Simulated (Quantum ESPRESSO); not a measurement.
**HfCo: cost and accuracy of cutoff, mesh and threshold together**

Aim: see how far moments and order energies of HfCo move with cutoff, mesh and threshold together, and what each rung costs.

Main program and level: Quantum ESPRESSO 7.5; LDA; plane waves with GBRV 1.5 LDA potentials, no spin-orbit coupling (settings of the first rung).

## Step 1: The structure

Symmetry: Pm-3m, No. 221, cubic system. The conventional cell has a = 3.164 Å, b = 3.164 Å, c = 3.164 Å, α = 90.00°, β = 90.00°, γ = 90.00°. Nearest to Hf lie 8 Co at 2.74 Å. Co has 8 Hf at 2.74 Å nearest. Farther neighbours are not listed.

The cell comes from the Crystallography Open Database.

## Step 2: Rung 1, start ferro +

Input file pw.in:

```
&CONTROL
  calculation = 'scf'
  prefix = 'pwscf'
  outdir = './tmp'
  pseudo_dir = './pseudo'
  disk_io = 'nowf'
/
&SYSTEM
  ibrav = 0
  nat = 2
  ntyp = 2
  ecutwfc = 22
  ecutrho = 154
  nbnd = 22
  occupations = 'smearing'
  smearing = 'fd'
  degauss = 0.00367493
  nspin = 2
  starting_magnetization(1) = 0
  starting_magnetization(2) = 0.1176
/
&ELECTRONS
  conv_thr = 2d-06
  electron_maxstep = 150
  mixing_beta = 0.3
/
ATOMIC_SPECIES
Hf    178.4900 hf_lda_v1.uspp.F.UPF
Co     58.9332 co_lda_v1.2.uspp.F.UPF
CELL_PARAMETERS angstrom
   3.1640000000    0.0000000000    0.0000000000
   0.0000000000    3.1640000000    0.0000000000
   0.0000000000    0.0000000000    3.1640000000
ATOMIC_POSITIONS crystal
Hf      0.5000000000    0.5000000000    0.5000000000
Co      0.0000000000    0.0000000000    0.0000000000
K_POINTS automatic
4 4 4 0 0 0
```

Command:

```sh
$ OMP_NUM_THREADS=1 mpirun -n 2 pw.x -nk 2 -in pw.in > pw.out
```

Output:

```text
Program PWSCF v.7.5 starts

     Message from routine setup:
     using ibrav=0 with symmetry is DISCOURAGED, use correct ibrav instead

     K-points division:     npool     =       2
     Subspace diagonalization in iterative solution of the eigenvalue problem:

     bravais-lattice index     =            0
     lattice parameter (alat)  =       5.9791  a.u.
     unit-cell volume          =     213.7500 (a.u.)^3
     number of atoms/cell      =            2
     number of atomic types    =            2
     number of electrons       =        29.00
     number of Kohn-Sham states=           22
     kinetic-energy cutoff     =      22.0000  Ry
     charge density cutoff     =     154.0000  Ry
     scf convergence threshold =      2.0E-06
     mixing beta               =       0.3000
     number of iterations used =            8  plain     mixing
     Exchange-correlation= SLA  PZ   NOGX NOGC
                           (   1   1   0   0   0   0   0)

     celldm(1)=   5.979093  celldm(2)=   0.000000  celldm(3)=   0.000000
     celldm(4)=   0.000000  celldm(5)=   0.000000  celldm(6)=   0.000000

     crystal axes: (cart. coord. in units of alat)
               a(1) = (   1.000000   0.000000   0.000000 )
               a(2) = (   0.000000   1.000000   0.000000 )
               a(3) = (   0.000000   0.000000   1.000000 )

     reciprocal axes: (cart. coord. in units 2 pi/alat)
               b(1) = (  1.000000  0.000000  0.000000 )
               b(2) = (  0.000000  1.000000  0.000000 )
               b(3) = (  0.000000  0.000000  1.000000 )

     PseudoPot. # 1 for Hf read from file:
     hf_lda_v1.uspp.F.UPF
     Pseudo is Ultrasoft + core correction, Zval = 12.0

     PseudoPot. # 2 for Co read from file:
     co_lda_v1.2.uspp.F.UPF
     Pseudo is Ultrasoft + core correction, Zval = 17.0

     atomic species   valence    mass     pseudopotential
     Hf               12.00   178.49000     Hf( 1.00)
     Co               17.00    58.93320     Co( 1.00)

     Starting magnetic structure
     atomic species   magnetization
     Hf              0.000
     Co              0.118

     48 Sym. Ops., with inversion, found

   Cartesian axes

     site n.     atom                  positions (alat units)
         1        Hf     tau(   1) = (   0.5000000   0.5000000   0.5000000  )
         2        Co     tau(   2) = (   0.0000000   0.0000000   0.0000000  )

     number of k points=    10  Fermi-Dirac smearing, width (Ry)=  0.0037
                       cart. coord. in units 2pi/alat
        k(    1) = (   0.0000000   0.0000000   0.0000000), wk =   0.0156250
        k(    2) = (   0.0000000   0.0000000   0.2500000), wk =   0.0937500
        k(    3) = (   0.0000000   0.0000000  -0.5000000), wk =   0.0468750
        k(    4) = (   0.0000000   0.2500000   0.2500000), wk =   0.1875000
        k(    5) = (   0.0000000   0.2500000  -0.5000000), wk =   0.1875000
        [... 5 further k-points ...]

     Dense  grid:     6931 G-vectors     FFT dimensions: (  24,  24,  24)

     Smooth grid:     2945 G-vectors     FFT dimensions: (  18,  18,  18)

     Check: negative core charge=   -0.000019
     Generating pointlists ...
     new r_m :   0.3572 (alat units)  2.1359 (a.u.) for type    1
     new r_m :   0.3572 (alat units)  2.1359 (a.u.) for type    2

     Initial potential from superposition of free atoms

     starting charge      26.0000, renormalised to      29.0000

     negative rho (up, down):  6.264E-02 6.267E-02
     Starting wfcs are   26 randomized atomic wfcs

     Self-consistent Calculation

     iteration #  1     ecut=    22.00 Ry     beta= 0.30
     Davidson diagonalization with overlap
     ethr =  1.00E-02,  avg # of iterations =  3.6

     negative rho (up, down):  5.813E-02 5.811E-02

     total energy              =    -444.64799448 Ry
     estimated scf accuracy    <      45.92971021 Ry

     total magnetization       =     0.16 Bohr mag/cell
     absolute magnetization    =     0.20 Bohr mag/cell

     iteration #  2     ecut=    22.00 Ry     beta= 0.30
     Davidson diagonalization with overlap
     ethr =  1.00E-02,  avg # of iterations =  3.1

     negative rho (up, down):  5.690E-02 5.689E-02

     total energy              =    -455.86323894 Ry
     estimated scf accuracy    <      14.68362794 Ry

     total magnetization       =     0.09 Bohr mag/cell
     absolute magnetization    =     0.11 Bohr mag/cell

     [... further iterations left out ...]

     iteration # 22     ecut=    22.00 Ry     beta= 0.30
     Davidson diagonalization with overlap
     ethr =  6.11E-07,  avg # of iterations =  1.9

     negative rho (up, down):  5.722E-02 5.694E-02

     total energy              =    -456.06577737 Ry
     estimated scf accuracy    <       0.00002794 Ry

     total magnetization       =     0.37 Bohr mag/cell
     absolute magnetization    =     0.65 Bohr mag/cell

     iteration # 23     ecut=    22.00 Ry     beta= 0.30
     Davidson diagonalization with overlap
     ethr =  9.63E-08,  avg # of iterations =  1.0

     negative rho (up, down):  5.721E-02 5.695E-02

     Magnetic moment per site  (integrated on atomic sphere of radius R)
     atom   1 (R=0.357)  charge=  9.3408  magn= -0.0687
     atom   2 (R=0.357)  charge= 16.2553  magn=  0.4970

     End of self-consistent calculation

     [... lines left out ...]
     the Fermi energy is    16.4203 ev

!    total energy              =    -456.06578305 Ry
     estimated scf accuracy    <       0.00000047 Ry
     smearing contrib. (-TS)   =      -0.00133505 Ry
     internal energy E=F+TS    =    -456.06444801 Ry

     The total energy is F=E-TS. E is the sum of the following terms:
     one-electron contribution =    -206.07563265 Ry
     hartree contribution      =     117.43185137 Ry
     xc contribution           =    -107.22408418 Ry
     ewald contribution        =    -260.19658255 Ry

     total magnetization       =     0.36 Bohr mag/cell
     absolute magnetization    =     0.64 Bohr mag/cell

     convergence has been achieved in  23 iterations

=------------------------------------------------------------------------------=
   JOB DONE.
=------------------------------------------------------------------------------=
```

It took 4.6 s on 2 MPI ranks of Arm Neoverse V2, shared host; peak memory 0.15 GiB; 9.1 s of CPU time.

Spin moment in the atom's sphere by atom:

| atom | spin moment in the atom's sphere (μB) |
| --- | --- |
| Hf1 | -0.069 |
| Co2 | 0.497 |

Read from the output:

| Property | Result |
| --- | --- |
| magnetization | 0.363 μB |
| final state | ferromagnetic |

## Step 3: Rung 1, start antiferro q=(0,1/2,1/2) +-

The wavevector q is in fractions of the reciprocal vectors of the crystal's primitive cell, as the cells of these inputs are built from it; moments change sign between cells as cos(2π q·R).

Input file pw.in:

```
&CONTROL
  calculation = 'scf'
  prefix = 'pwscf'
  outdir = './tmp'
  pseudo_dir = './pseudo'
  disk_io = 'nowf'
/
&SYSTEM
  ibrav = 0
  nat = 4
  ntyp = 3
  ecutwfc = 22
  ecutrho = 154
  nbnd = 38
  occupations = 'smearing'
  smearing = 'fd'
  degauss = 0.00367493
  nspin = 2
  starting_magnetization(1) = 0
  starting_magnetization(2) = 0.1176
  starting_magnetization(3) = -0.1176
/
&ELECTRONS
  conv_thr = 4d-06
  electron_maxstep = 150
  mixing_beta = 0.3
/
ATOMIC_SPECIES
Hf    178.4900 hf_lda_v1.uspp.F.UPF
Co1    58.9332 co_lda_v1.2.uspp.F.UPF
Co2    58.9332 co_lda_v1.2.uspp.F.UPF
CELL_PARAMETERS angstrom
   3.1640000000    0.0000000000    0.0000000000
   0.0000000000    6.3280000000    0.0000000000
   0.0000000000    3.1640000000    3.1640000000
ATOMIC_POSITIONS crystal
Hf      0.5000000000    0.0000000000    0.5000000000
Hf      0.5000000000    0.5000000000    0.5000000000
Co1     0.0000000000    0.0000000000    0.0000000000
Co2     0.0000000000    0.5000000000    0.0000000000
K_POINTS automatic
4 2 4 0 0 0
```

Output:

```text
     [... lines left out ...]
Program PWSCF v.7.5 starts
     [... lines left out ...]
     number of atoms/cell      =            4
     [... lines left out ...]
     number of electrons       =        58.00
     number of Kohn-Sham states=           38
     kinetic-energy cutoff     =      22.0000  Ry
     charge density cutoff     =     154.0000  Ry
     scf convergence threshold =      4.0E-06
     [... lines left out ...]
     16 Sym. Ops., with inversion, found
     [... lines left out ...]
     number of k points=    12  Fermi-Dirac smearing, width (Ry)=  0.0037
     [... lines left out ...]
     iteration # 21     ecut=    22.00 Ry     beta= 0.30
     [... lines left out ...]
     Magnetic moment per site  (integrated on atomic sphere of radius R)
     atom   1 (R=0.357)  charge=  9.3442  magn= -0.0002
     atom   2 (R=0.357)  charge=  9.3442  magn= -0.0002
     atom   3 (R=0.357)  charge= 16.2501  magn=  0.5886
     atom   4 (R=0.357)  charge= 16.2502  magn= -0.5848
     [... lines left out ...]
     the Fermi energy is    16.3310 ev
!    total energy              =    -912.13045284 Ry
     estimated scf accuracy    <       0.00000035 Ry
     smearing contrib. (-TS)   =      -0.00203141 Ry
     [... lines left out ...]
     total magnetization       =     0.00 Bohr mag/cell
     absolute magnetization    =     1.27 Bohr mag/cell
     convergence has been achieved in  21 iterations
```

It took 16 s on 2 MPI ranks; peak memory 0.19 GiB.

Spin moment in the atom's sphere by atom:

| atom | spin moment in the atom's sphere (μB) |
| --- | --- |
| Hf1 | 0.000 |
| Hf2 | 0.000 |
| Co3 | 0.589 |
| Co4 | -0.585 |

Numbers from this step:

```
magnetization : 0 μB
final state   : antiferromagnetic
```

## Step 4: Rung 2, start ferro +

Input file pw.in:

```
&CONTROL
  calculation = 'scf'
  prefix = 'pwscf'
  outdir = './tmp'
  pseudo_dir = './pseudo'
  disk_io = 'nowf'
/
&SYSTEM
  ibrav = 0
  nat = 2
  ntyp = 2
  ecutwfc = 30
  ecutrho = 210
  nbnd = 22
  occupations = 'smearing'
  smearing = 'fd'
  degauss = 0.00367493
  nspin = 2
  starting_magnetization(1) = 0
  starting_magnetization(2) = 0.1176
/
&ELECTRONS
  conv_thr = 2d-07
  electron_maxstep = 150
  mixing_beta = 0.3
/
ATOMIC_SPECIES
Hf    178.4900 hf_lda_v1.uspp.F.UPF
Co     58.9332 co_lda_v1.2.uspp.F.UPF
CELL_PARAMETERS angstrom
   3.1640000000    0.0000000000    0.0000000000
   0.0000000000    3.1640000000    0.0000000000
   0.0000000000    0.0000000000    3.1640000000
ATOMIC_POSITIONS crystal
Hf      0.5000000000    0.5000000000    0.5000000000
Co      0.0000000000    0.0000000000    0.0000000000
K_POINTS automatic
6 6 6 0 0 0
```

Output:

```text
     [... lines left out ...]
Program PWSCF v.7.5 starts
     [... lines left out ...]
     number of atoms/cell      =            2
     [... lines left out ...]
     number of electrons       =        29.00
     number of Kohn-Sham states=           22
     kinetic-energy cutoff     =      30.0000  Ry
     charge density cutoff     =     210.0000  Ry
     scf convergence threshold =      2.0E-07
     [... lines left out ...]
     48 Sym. Ops., with inversion, found
     [... lines left out ...]
     number of k points=    20  Fermi-Dirac smearing, width (Ry)=  0.0037
     [... lines left out ...]
     iteration # 21     ecut=    30.00 Ry     beta= 0.30
     [... lines left out ...]
     Magnetic moment per site  (integrated on atomic sphere of radius R)
     atom   1 (R=0.357)  charge=  9.3503  magn=  0.0000
     atom   2 (R=0.357)  charge= 16.2362  magn=  0.0000
     [... lines left out ...]
     the Fermi energy is    16.4289 ev
!    total energy              =    -456.93066087 Ry
     estimated scf accuracy    <          4.4E-09 Ry
     smearing contrib. (-TS)   =      -0.00068940 Ry
     [... lines left out ...]
     total magnetization       =     0.00 Bohr mag/cell
     absolute magnetization    =     0.00 Bohr mag/cell
     convergence has been achieved in  21 iterations
```

The job ended after 9.6 s (2 MPI ranks; peak memory 0.19 GiB; 19 s of CPU time).

Numbers from this step:

* magnetization: 0 μB
* final state: non-magnetic
* largest moment: 0 μB

## Step 5: Rung 2, start antiferro q=(0,1/2,1/2) +-

Input file pw.in:

```
&CONTROL
  calculation = 'scf'
  prefix = 'pwscf'
  outdir = './tmp'
  pseudo_dir = './pseudo'
  disk_io = 'nowf'
/
&SYSTEM
  ibrav = 0
  nat = 4
  ntyp = 3
  ecutwfc = 30
  ecutrho = 210
  nbnd = 38
  occupations = 'smearing'
  smearing = 'fd'
  degauss = 0.00367493
  nspin = 2
  starting_magnetization(1) = 0
  starting_magnetization(2) = 0.1176
  starting_magnetization(3) = -0.1176
/
&ELECTRONS
  conv_thr = 4d-07
  electron_maxstep = 150
  mixing_beta = 0.3
/
ATOMIC_SPECIES
Hf    178.4900 hf_lda_v1.uspp.F.UPF
Co1    58.9332 co_lda_v1.2.uspp.F.UPF
Co2    58.9332 co_lda_v1.2.uspp.F.UPF
CELL_PARAMETERS angstrom
   3.1640000000    0.0000000000    0.0000000000
   0.0000000000    6.3280000000    0.0000000000
   0.0000000000    3.1640000000    3.1640000000
ATOMIC_POSITIONS crystal
Hf      0.5000000000    0.0000000000    0.5000000000
Hf      0.5000000000    0.5000000000    0.5000000000
Co1     0.0000000000    0.0000000000    0.0000000000
Co2     0.0000000000    0.5000000000    0.0000000000
K_POINTS automatic
6 3 6 0 0 0
```

Output:

```text
     [... lines left out ...]
Program PWSCF v.7.5 starts
     [... lines left out ...]
     number of atoms/cell      =            4
     [... lines left out ...]
     number of electrons       =        58.00
     number of Kohn-Sham states=           38
     kinetic-energy cutoff     =      30.0000  Ry
     charge density cutoff     =     210.0000  Ry
     scf convergence threshold =      4.0E-07
     [... lines left out ...]
     16 Sym. Ops., with inversion, found
     [... lines left out ...]
     number of k points=    24  Fermi-Dirac smearing, width (Ry)=  0.0037
     [... lines left out ...]
     iteration # 29     ecut=    30.00 Ry     beta= 0.30
     [... lines left out ...]
     Magnetic moment per site  (integrated on atomic sphere of radius R)
     atom   1 (R=0.357)  charge=  9.3506  magn=  0.0004
     atom   2 (R=0.357)  charge=  9.3506  magn=  0.0004
     atom   3 (R=0.357)  charge= 16.2377  magn= -0.0029
     atom   4 (R=0.357)  charge= 16.2382  magn= -0.0005
     [... lines left out ...]
     the Fermi energy is    16.4289 ev
!    total energy              =    -913.86129621 Ry
     estimated scf accuracy    <       0.00000033 Ry
     smearing contrib. (-TS)   =      -0.00137874 Ry
     [... lines left out ...]
     total magnetization       =    -0.00 Bohr mag/cell
     absolute magnetization    =     0.01 Bohr mag/cell
     convergence has been achieved in  29 iterations
```

Wall time 64 s (2 MPI ranks); peak memory 0.36 GiB; 2.1 min of CPU time.

Numbers from this step:

| Item | Value |
| --- | --- |
| magnetization | 0 μB |
| final state | non-magnetic |
| largest moment | 0 μB |

## Step 6: Rung 3, start ferro +

Input file pw.in:

```
&CONTROL
  calculation = 'scf'
  prefix = 'pwscf'
  outdir = './tmp'
  pseudo_dir = './pseudo'
  disk_io = 'nowf'
/
&SYSTEM
  ibrav = 0
  nat = 2
  ntyp = 2
  ecutwfc = 40
  ecutrho = 280
  nbnd = 22
  occupations = 'smearing'
  smearing = 'fd'
  degauss = 0.00367493
  nspin = 2
  starting_magnetization(1) = 0
  starting_magnetization(2) = 0.1176
/
&ELECTRONS
  conv_thr = 4d-09
  electron_maxstep = 150
  mixing_beta = 0.3
/
ATOMIC_SPECIES
Hf    178.4900 hf_lda_v1.uspp.F.UPF
Co     58.9332 co_lda_v1.2.uspp.F.UPF
CELL_PARAMETERS angstrom
   3.1640000000    0.0000000000    0.0000000000
   0.0000000000    3.1640000000    0.0000000000
   0.0000000000    0.0000000000    3.1640000000
ATOMIC_POSITIONS crystal
Hf      0.5000000000    0.5000000000    0.5000000000
Co      0.0000000000    0.0000000000    0.0000000000
K_POINTS automatic
8 8 8 0 0 0
```

Output:

```text
     [... lines left out ...]
Program PWSCF v.7.5 starts
     [... lines left out ...]
     number of atoms/cell      =            2
     [... lines left out ...]
     number of electrons       =        29.00
     number of Kohn-Sham states=           22
     kinetic-energy cutoff     =      40.0000  Ry
     charge density cutoff     =     280.0000  Ry
     scf convergence threshold =      4.0E-09
     [... lines left out ...]
     48 Sym. Ops., with inversion, found
     [... lines left out ...]
     number of k points=    35  Fermi-Dirac smearing, width (Ry)=  0.0037
     [... lines left out ...]
     iteration # 32     ecut=    40.00 Ry     beta= 0.30
     [... lines left out ...]
     Magnetic moment per site  (integrated on atomic sphere of radius R)
     atom   1 (R=0.357)  charge=  9.3626  magn=  0.0001
     atom   2 (R=0.357)  charge= 16.2309  magn= -0.0004
     [... lines left out ...]
     the Fermi energy is    16.5465 ev
!    total energy              =    -456.97351831 Ry
     estimated scf accuracy    <          2.0E-09 Ry
     smearing contrib. (-TS)   =      -0.00142486 Ry
     [... lines left out ...]
     total magnetization       =    -0.00 Bohr mag/cell
     absolute magnetization    =     0.00 Bohr mag/cell
     convergence has been achieved in  32 iterations
```

The job ended after 27 s (2 MPI ranks; peak memory 0.28 GiB).

Read from the output:

- magnetization: 0 μB
- final state: non-magnetic
- largest moment: 0 μB

## Step 7: Rung 3, start antiferro q=(0,1/2,1/2) +-

Input file pw.in:

```
&CONTROL
  calculation = 'scf'
  prefix = 'pwscf'
  outdir = './tmp'
  pseudo_dir = './pseudo'
  disk_io = 'nowf'
/
&SYSTEM
  ibrav = 0
  nat = 4
  ntyp = 3
  ecutwfc = 40
  ecutrho = 280
  nbnd = 38
  occupations = 'smearing'
  smearing = 'fd'
  degauss = 0.00367493
  nspin = 2
  starting_magnetization(1) = 0
  starting_magnetization(2) = 0.1176
  starting_magnetization(3) = -0.1176
/
&ELECTRONS
  conv_thr = 8d-09
  electron_maxstep = 150
  mixing_beta = 0.3
/
ATOMIC_SPECIES
Hf    178.4900 hf_lda_v1.uspp.F.UPF
Co1    58.9332 co_lda_v1.2.uspp.F.UPF
Co2    58.9332 co_lda_v1.2.uspp.F.UPF
CELL_PARAMETERS angstrom
   3.1640000000    0.0000000000    0.0000000000
   0.0000000000    6.3280000000    0.0000000000
   0.0000000000    3.1640000000    3.1640000000
ATOMIC_POSITIONS crystal
Hf      0.5000000000    0.0000000000    0.5000000000
Hf      0.5000000000    0.5000000000    0.5000000000
Co1     0.0000000000    0.0000000000    0.0000000000
Co2     0.0000000000    0.5000000000    0.0000000000
K_POINTS automatic
8 4 8 0 0 0
```

Output:

```text
     [... lines left out ...]
Program PWSCF v.7.5 starts
     [... lines left out ...]
     number of atoms/cell      =            4
     [... lines left out ...]
     number of electrons       =        58.00
     number of Kohn-Sham states=           38
     kinetic-energy cutoff     =      40.0000  Ry
     charge density cutoff     =     280.0000  Ry
     scf convergence threshold =      8.0E-09
     [... lines left out ...]
     16 Sym. Ops., with inversion, found
     [... lines left out ...]
     number of k points=    45  Fermi-Dirac smearing, width (Ry)=  0.0037
     [... lines left out ...]
     iteration # 32     ecut=    40.00 Ry     beta= 0.30
     [... lines left out ...]
     Magnetic moment per site  (integrated on atomic sphere of radius R)
     atom   1 (R=0.357)  charge=  9.3621  magn=  0.0000
     atom   2 (R=0.357)  charge=  9.3621  magn=  0.0000
     atom   3 (R=0.357)  charge= 16.2302  magn= -0.0009
     atom   4 (R=0.357)  charge= 16.2302  magn= -0.0004
     [... lines left out ...]
     the Fermi energy is    16.5465 ev
!    total energy              =    -913.94703045 Ry
     estimated scf accuracy    <          3.3E-09 Ry
     smearing contrib. (-TS)   =      -0.00284971 Ry
     [... lines left out ...]
     total magnetization       =    -0.00 Bohr mag/cell
     absolute magnetization    =     0.00 Bohr mag/cell
     convergence has been achieved in  32 iterations
```

It took 2.9 min on 2 MPI ranks; peak memory 0.45 GiB; 5.7 min of CPU time.

Numbers from this step:

```
magnetization  : 0 μB
final state    : non-magnetic
largest moment : 0 μB
```

[end of part 1 of 2]

[Logs and program files are shortened in this print: banners, set-up blocks, solver, clock and traceback lines can be left out without a mark of their own.]

[Logs are printed without paths, hosts, clocks, repeated set-up lines and the standing remarks that a program may print on its own settings, such as how far it seeks lower states.]

[Hosts, paths, dates, database ids (printed as entryN), source tags and the programs' standing remarks are cut or masked in the printed files.]

[Where a cell is said to come from a database of computed structures, the database is the Materials Project.]
